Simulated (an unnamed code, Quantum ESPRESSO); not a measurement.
# Screening and band shifts of honeycomb GaN, 1 layer, part 2 of 6

Wanted: polarisability and gap of honeycomb GaN, 1 layer against a perpendicular field.

Quantum ESPRESSO 7.5; plane-wave DFT, PBE, GBRV ultrasoft pseudopotentials; geometry and cross-check by the unnamed code with PAW datasets.

So far. Step 2 (Relaxation with the unnamed code): Little changed from the start: no atom moved by 0.005 Å and no cell edge by 0.1 %.

## (3) SCF with pw.x: no field

The zero-field run is the reference. tefield and dipfield are on already, so that all runs share k-points and boundary.

Level of this step: plane-wave DFT, PBE, GBRV ultrasoft pseudopotentials (Quantum ESPRESSO 7.5).

The input, f0.in:

```
&control
  prefix = 'f0'
  outdir = './out'
  pseudo_dir = './pseudo'
  calculation = 'scf'
  tprnfor = .true.
  tefield = .true.
  dipfield = .true.
/
&system
  ibrav = 0
  nat = 2
  ntyp = 2
  ecutwfc = 40
  ecutrho = 200
  occupations = 'smearing'
  smearing = 'fd'
  degauss = 0.004
  edir = 3
  emaxpos = 0.97
  eopreg = 0.04
  eamp = 0.0
/
&electrons
  conv_thr = 1e-09
  mixing_beta = 0.4
  electron_maxstep = 120
  mixing_mode = 'plain'
/
ATOMIC_SPECIES
  N   14.0070  n_pbe_v1.2.uspp.F.UPF
  Ga  69.7230  ga_pbe_v1.4.uspp.F.UPF
CELL_PARAMETERS angstrom
  3.21113844543304 0.00000000000000 0.00000000000000
  -1.60556922271652 2.78092746881388 0.00000000000000
  0.00000000000000 0.00000000000000 17.00000000000000
ATOMIC_POSITIONS crystal
  N   0.666666666667 0.333333333333 0.500000039438
  Ga  0.333333333333 0.666666666667 0.499999960562
K_POINTS automatic
  12 12 1 0 0 0
```

Command:

```bash
$ OMP_NUM_THREADS=1 mpirun -n 2 pw.x -nk 2 -in f0.in > f0.out
```

The log of the run:

```text
Program PWSCF v.7.5 starts
[citation notice left out]

     Parallel version (MPI & OpenMP), running on       2 processor cores
     Number of MPI processes:                 2
     Threads/MPI process:                     1

     MPI processes distributed on     1 nodes
[...]
Current dimensions of program PWSCF are:
     Max number of different atomic species (ntypx) = 10
     Max number of k-points (npk) =  40000
     Max angular momentum in pseudopotentials (lmaxx) =  4
     Presently no symmetry can be used with electric field

     K-points division:     npool     =       2
     Subspace diagonalization in iterative solution of the eigenvalue problem:
     a serial algorithm will be used

     G-vector sticks info
     --------------------
     sticks:   dense  smooth     PW     G-vecs:    dense   smooth      PW
     Sum         511     409    139                49051    34929    6885

     Using Slab Decomposition

     bravais-lattice index     =            0
     lattice parameter (alat)  =       6.0682  a.u.
     unit-cell volume          =    1024.4581 (a.u.)^3
     number of atoms/cell      =            2
     number of atomic types    =            2
     number of electrons       =        24.00
     number of Kohn-Sham states=           16
     kinetic-energy cutoff     =      40.0000  Ry
     charge density cutoff     =     200.0000  Ry
     scf convergence threshold =      1.0E-09
     mixing beta               =       0.4000
     number of iterations used =            8  plain     mixing
     Exchange-correlation=  SLA  PW   PBX  PBC
                           (   1   4   3   4   0   0   0)

     celldm(1)=   6.068172  celldm(2)=   0.000000  celldm(3)=   0.000000
     celldm(4)=   0.000000  celldm(5)=   0.000000  celldm(6)=   0.000000

     crystal axes: (cart. coord. in units of alat)
               a(1) = (   1.000000   0.000000   0.000000 )
               a(2) = (  -0.500000   0.866025   0.000000 )
               a(3) = (   0.000000   0.000000   5.294073 )

     reciprocal axes: (cart. coord. in units 2 pi/alat)
               b(1) = (  1.000000  0.577350 -0.000000 )
               b(2) = (  0.000000  1.154701  0.000000 )
               b(3) = (  0.000000 -0.000000  0.188890 )

     PseudoPot. # 1 for N  read from file:
     ./pseudo/n_pbe_v1.2.uspp.F.UPF
     Pseudo is Ultrasoft + core correction, Zval =  5.0
     Generated by new atomic code, or converted to UPF format
     Using radial grid of  729 points,  4 beta functions with:
                l(1) =   0
                l(2) =   0
                l(3) =   1
                l(4) =   1
     Q(r) pseudized with  8 coefficients,  rinner =    0.900   0.900   0.900

     PseudoPot. # 2 for Ga read from file:
     ./pseudo/ga_pbe_v1.4.uspp.F.UPF
     Pseudo is Ultrasoft + core correction, Zval = 19.0
     Generated by new atomic code, or converted to UPF format
     Using radial grid of  871 points,  6 beta functions with:
                l(1) =   0
                l(2) =   0
                l(3) =   1
                l(4) =   1
                l(5) =   2
                l(6) =   2
     Q(r) pseudized with  8 coefficients,  rinner =    1.250   1.250   1.250
                                                       1.250   1.250

     atomic species   valence    mass     pseudopotential
     N                 5.00    14.00700     N ( 1.00)
     Ga               19.00    69.72300     Ga( 1.00)

     No symmetry found

   Cartesian axes

     site n.     atom                  positions (alat units)
         1        N      tau(   1) = (   0.5000000   0.2886751   2.6470365  )
         2        Ga     tau(   2) = (  -0.0000000   0.5773503   2.6470361  )

     number of k points=    74  Fermi-Dirac smearing, width (Ry)=  0.0040
                       cart. coord. in units 2pi/alat
        k(    1) = (   0.0000000   0.0000000   0.0000000), wk =   0.0138889
        k(    2) = (   0.0000000   0.0962250   0.0000000), wk =   0.0277778
        k(    3) = (   0.0000000   0.1924501   0.0000000), wk =   0.0277778
        k(    4) = (   0.0000000   0.2886751   0.0000000), wk =   0.0277778
        k(    5) = (   0.0000000   0.3849002   0.0000000), wk =   0.0277778
        k(    6) = (   0.0000000   0.4811252   0.0000000), wk =   0.0277778
        k(    7) = (   0.0000000  -0.5773503   0.0000000), wk =   0.0138889
        k(    8) = (   0.0833333   0.0481125   0.0000000), wk =   0.0277778
        k(    9) = (   0.0833333   0.1443376   0.0000000), wk =   0.0277778
        k(   10) = (   0.0833333   0.2405626   0.0000000), wk =   0.0277778
[...]
k(   74) = (  -0.5000000  -0.8660254   0.0000000), wk =   0.0138889

     Dense  grid:    49051 G-vectors     FFT dimensions: (  27,  27, 150)

     Smooth grid:    34929 G-vectors     FFT dimensions: (  25,  25, 135)

     Initial potential from superposition of free atoms

     starting charge      23.0000, renormalised to      24.0000

     negative rho (up, down):  2.325E-03 0.000E+00

     Adding external electric field

     Computed dipole along edir(3) :
        Dipole               -0.0000 Ry au,         -0.0000 Debye
        Dipole field         -0.0000 Ry au,

        Potential amp.        0.0000 Ry
        Total length         30.8403 bohr

     Starting wfcs are   16 randomized atomic wfcs

     Self-consistent Calculation

     iteration #  1     ecut=    40.00 Ry     beta= 0.40
     Davidson diagonalization with overlap
     ethr =  1.00E-02,  avg # of iterations =  9.1

     negative rho (up, down):  1.332E-06 0.000E+00

     Adding external electric field

     Computed dipole along edir(3) :
        Dipole                0.0084 Ry au,          0.0213 Debye
        Dipole field          0.0001 Ry au,

        Potential amp.       -0.0063 Ry
        Total length         30.8403 bohr

     total energy              =    -432.82353916 Ry
     estimated scf accuracy    <       6.74661253 Ry

     iteration #  2     ecut=    40.00 Ry     beta= 0.40
[...]
negative rho (up, down):  1.710E-06 0.000E+00

[...]
Dipole                0.0044 Ry au,          0.0113 Debye
[...]
total energy              =    -435.43307929 Ry
     estimated scf accuracy    <       0.81464895 Ry

     iteration #  3     ecut=    40.00 Ry     beta= 0.40
[...]
negative rho (up, down):  1.976E-06 0.000E+00

[...]
Dipole                0.0033 Ry au,          0.0084 Debye
[...]
total energy              =    -435.49533273 Ry
     estimated scf accuracy    <       0.08684733 Ry

     iteration #  4     ecut=    40.00 Ry     beta= 0.40
[...]
negative rho (up, down):  8.581E-05 0.000E+00

[...]
Dipole                0.0007 Ry au,          0.0018 Debye
[...]
total energy              =    -435.48988521 Ry
     estimated scf accuracy    <       0.02043816 Ry

     iteration #  5     ecut=    40.00 Ry     beta= 0.40
[...]
negative rho (up, down):  2.636E-04 0.000E+00

[...]
Dipole                0.0000 Ry au,          0.0001 Debye
[...]
total energy              =    -435.49560862 Ry
     estimated scf accuracy    <       0.00378181 Ry

     iteration #  6     ecut=    40.00 Ry     beta= 0.40
[...]
negative rho (up, down):  3.446E-04 0.000E+00

[...]
Dipole                0.0001 Ry au,          0.0002 Debye
[...]
total energy              =    -435.49640660 Ry
     estimated scf accuracy    <       0.00005802 Ry

     iteration #  7     ecut=    40.00 Ry     beta= 0.40
[...]
negative rho (up, down):  3.874E-04 0.000E+00

[...]
Dipole               -0.0000 Ry au,         -0.0001 Debye
[...]
total energy              =    -435.49645626 Ry
     estimated scf accuracy    <       0.00000724 Ry

     iteration #  8     ecut=    40.00 Ry     beta= 0.40
[...]
negative rho (up, down):  3.809E-04 0.000E+00

[...]
Dipole                0.0000 Ry au,          0.0000 Debye
[...]
total energy              =    -435.49645716 Ry
     estimated scf accuracy    <       0.00000270 Ry

     iteration #  9     ecut=    40.00 Ry     beta= 0.40
[...]
negative rho (up, down):  3.723E-04 0.000E+00

[...]
Dipole               -0.0000 Ry au,         -0.0000 Debye
[...]
total energy              =    -435.49645803 Ry
     estimated scf accuracy    <       0.00000022 Ry

     iteration # 10     ecut=    40.00 Ry     beta= 0.40
[...]
negative rho (up, down):  3.672E-04 0.000E+00

[...]
Dipole                0.0000 Ry au,          0.0000 Debye
[...]
total energy              =    -435.49645805 Ry
     estimated scf accuracy    <       0.00000003 Ry

     iteration # 11     ecut=    40.00 Ry     beta= 0.40
[...]
negative rho (up, down):  3.642E-04 0.000E+00

[...]
Dipole                0.0000 Ry au,          0.0000 Debye
[...]
total energy              =    -435.49645807 Ry
     estimated scf accuracy    <          1.4E-09 Ry

     iteration # 12     ecut=    40.00 Ry     beta= 0.40
[...]
negative rho (up, down):  3.602E-04 0.000E+00

[...]
Dipole               -0.0000 Ry au,         -0.0000 Debye
[...]
End of self-consistent calculation

          k = 0.0000 0.0000 0.0000 (  4325 PWs)   bands (ev):

   -95.7148 -95.5139 -95.5139 -18.1480 -16.2836 -16.2836 -15.9730 -15.9730
   -15.2943  -5.4864  -3.2148  -3.2148  -0.7347   1.8443   2.0077   2.8839

          k = 0.0000 0.0962 0.0000 (  4337 PWs)   bands (ev):

   -95.7147 -95.5141 -95.5141 -18.0956 -16.2822 -16.2641 -15.9815 -15.9742
   -15.2612  -5.3767  -3.8374  -3.3565  -0.2794   1.9393   2.1658   3.0559

          k = 0.0000 0.1925 0.0000 (  4343 PWs)   bands (ev):

   -95.7147 -95.5144 -95.5141 -17.9576 -16.2711 -16.2100 -16.0046 -15.9776
   -15.1549  -5.0741  -5.0593  -3.7220   0.5059   2.1876   2.6111   3.5290

          k = 0.0000 0.2887 0.0000 (  4365 PWs)   bands (ev):

   -95.7148 -95.5148 -95.5143 -17.7866 -16.2376 -16.1343 -16.0355 -15.9822
   -14.9571  -6.4280  -4.5723  -4.1800   1.2623   2.4282   3.2800   4.0817

          k = 0.0000 0.3849 0.0000 (  4386 PWs)   bands (ev):

   -95.7148 -95.5152 -95.5144 -17.6447 -16.1845 -16.0655 -16.0560 -15.9869
   -14.6590  -7.6833  -4.6018  -3.9942   1.8908   2.3712   4.0592   4.6983

          k = 0.0000 0.4811 0.0000 (  4388 PWs)   bands (ev):

   -95.7147 -95.5155 -95.5145 -17.5629 -16.1367 -16.0869 -15.9971 -15.9903
   -14.3319  -8.6287  -4.8928  -3.4763   2.0468   2.2429   4.8058   5.6150

[...]
the Fermi energy is    -1.8276 ev

!    total energy              =    -435.49645807 Ry
     estimated scf accuracy    <          9.5E-10 Ry
     smearing contrib. (-TS)   =      -0.00000000 Ry
     internal energy E=F+TS    =    -435.49645807 Ry

     The total energy is F=E-TS. E is the sum of the following terms:
     one-electron contribution =   -1347.37086289 Ry
     hartree contribution      =     674.48682186 Ry
     xc contribution           =     -53.95436968 Ry
     ewald contribution        =     291.34195263 Ry
     electric field correction =       0.00000000 Ry

     convergence has been achieved in  12 iterations

     negative rho (up, down):  3.602E-04 0.000E+00

     Forces acting on atoms (cartesian axes, Ry/au):

     atom    1 type  1   force =    -0.00000005    0.00000057    0.00000230
     atom    2 type  2   force =     0.00000005   -0.00000057   -0.00000230

     Total force =     0.000003     Total SCF correction =     0.000009
     SCF correction compared to forces is large: reduce conv_thr to get better values

[...]
=------------------------------------------------------------------------------=
   JOB DONE.
=------------------------------------------------------------------------------=
```

Numbers from this step:

| Quantity | Value |
| --- | --- |
| free energy | -5925.2312 eV |
| Fermi energy | -1.828 eV |
| dipole along the normal | 0 e·Å |
| valence top, on the run's zero | -2.917 eV |
| conduction bottom, on the run's zero | -0.7347 eV |
| gap by band count | 2.182 eV |

The run needed 12 iterations to bring the estimated error under 1e-09 Ry.

## (4) Potential by pp.x

The vacuum level is read from the electrostatic potential (plot_num = 11), averaged over planes.

The input, f0.pot.in:

```
&inputpp
  prefix = 'f0'
  outdir = './out'
  filplot = 'f0.pot.dat'
  plot_num = 11
/
```

Command:

```bash
$ OMP_NUM_THREADS=1 mpirun -n 2 pp.x -in f0.pot.in > f0.pot.out
```

This step gave:

| Quantity | Value |
| --- | --- |
| slope of the potential above | 3.87e-5 eV/Å |
| upper vacuum line continued to the top atoms, over the valence top | 5.295 eV |
| slope of the potential below | -3.43e-5 eV/Å |
| lower vacuum line continued to the bottom atoms, over the valence top | 5.295 eV |
| vacuum level at the upper face over the valence top of the mesh | 5.295 eV |
| vacuum level at the lower face over the valence top of the mesh | 5.295 eV |

The vacuum is flat to 0.1 meV/Å, so its level is well defined. Inside the slab the curve depends on the local part of the pseudopotentials; only the vacuum level has a meaning of its own.

[end of part 2 of 6]

[Logs are printed without paths, hosts, clocks, repeated set-up lines and the standing remarks that a program may print on its own settings, such as how far it seeks lower states.]

[Hosts, paths, dates, database ids (printed as entryN), source tags and the programs' standing remarks are cut or masked in the printed files.]

[Maps of the electrostatic potential energy from the unnamed code leave out the sawtooth potential of an applied field or a dipole correction, so their vacuum need not be flat; planar profiles and work functions include it.]
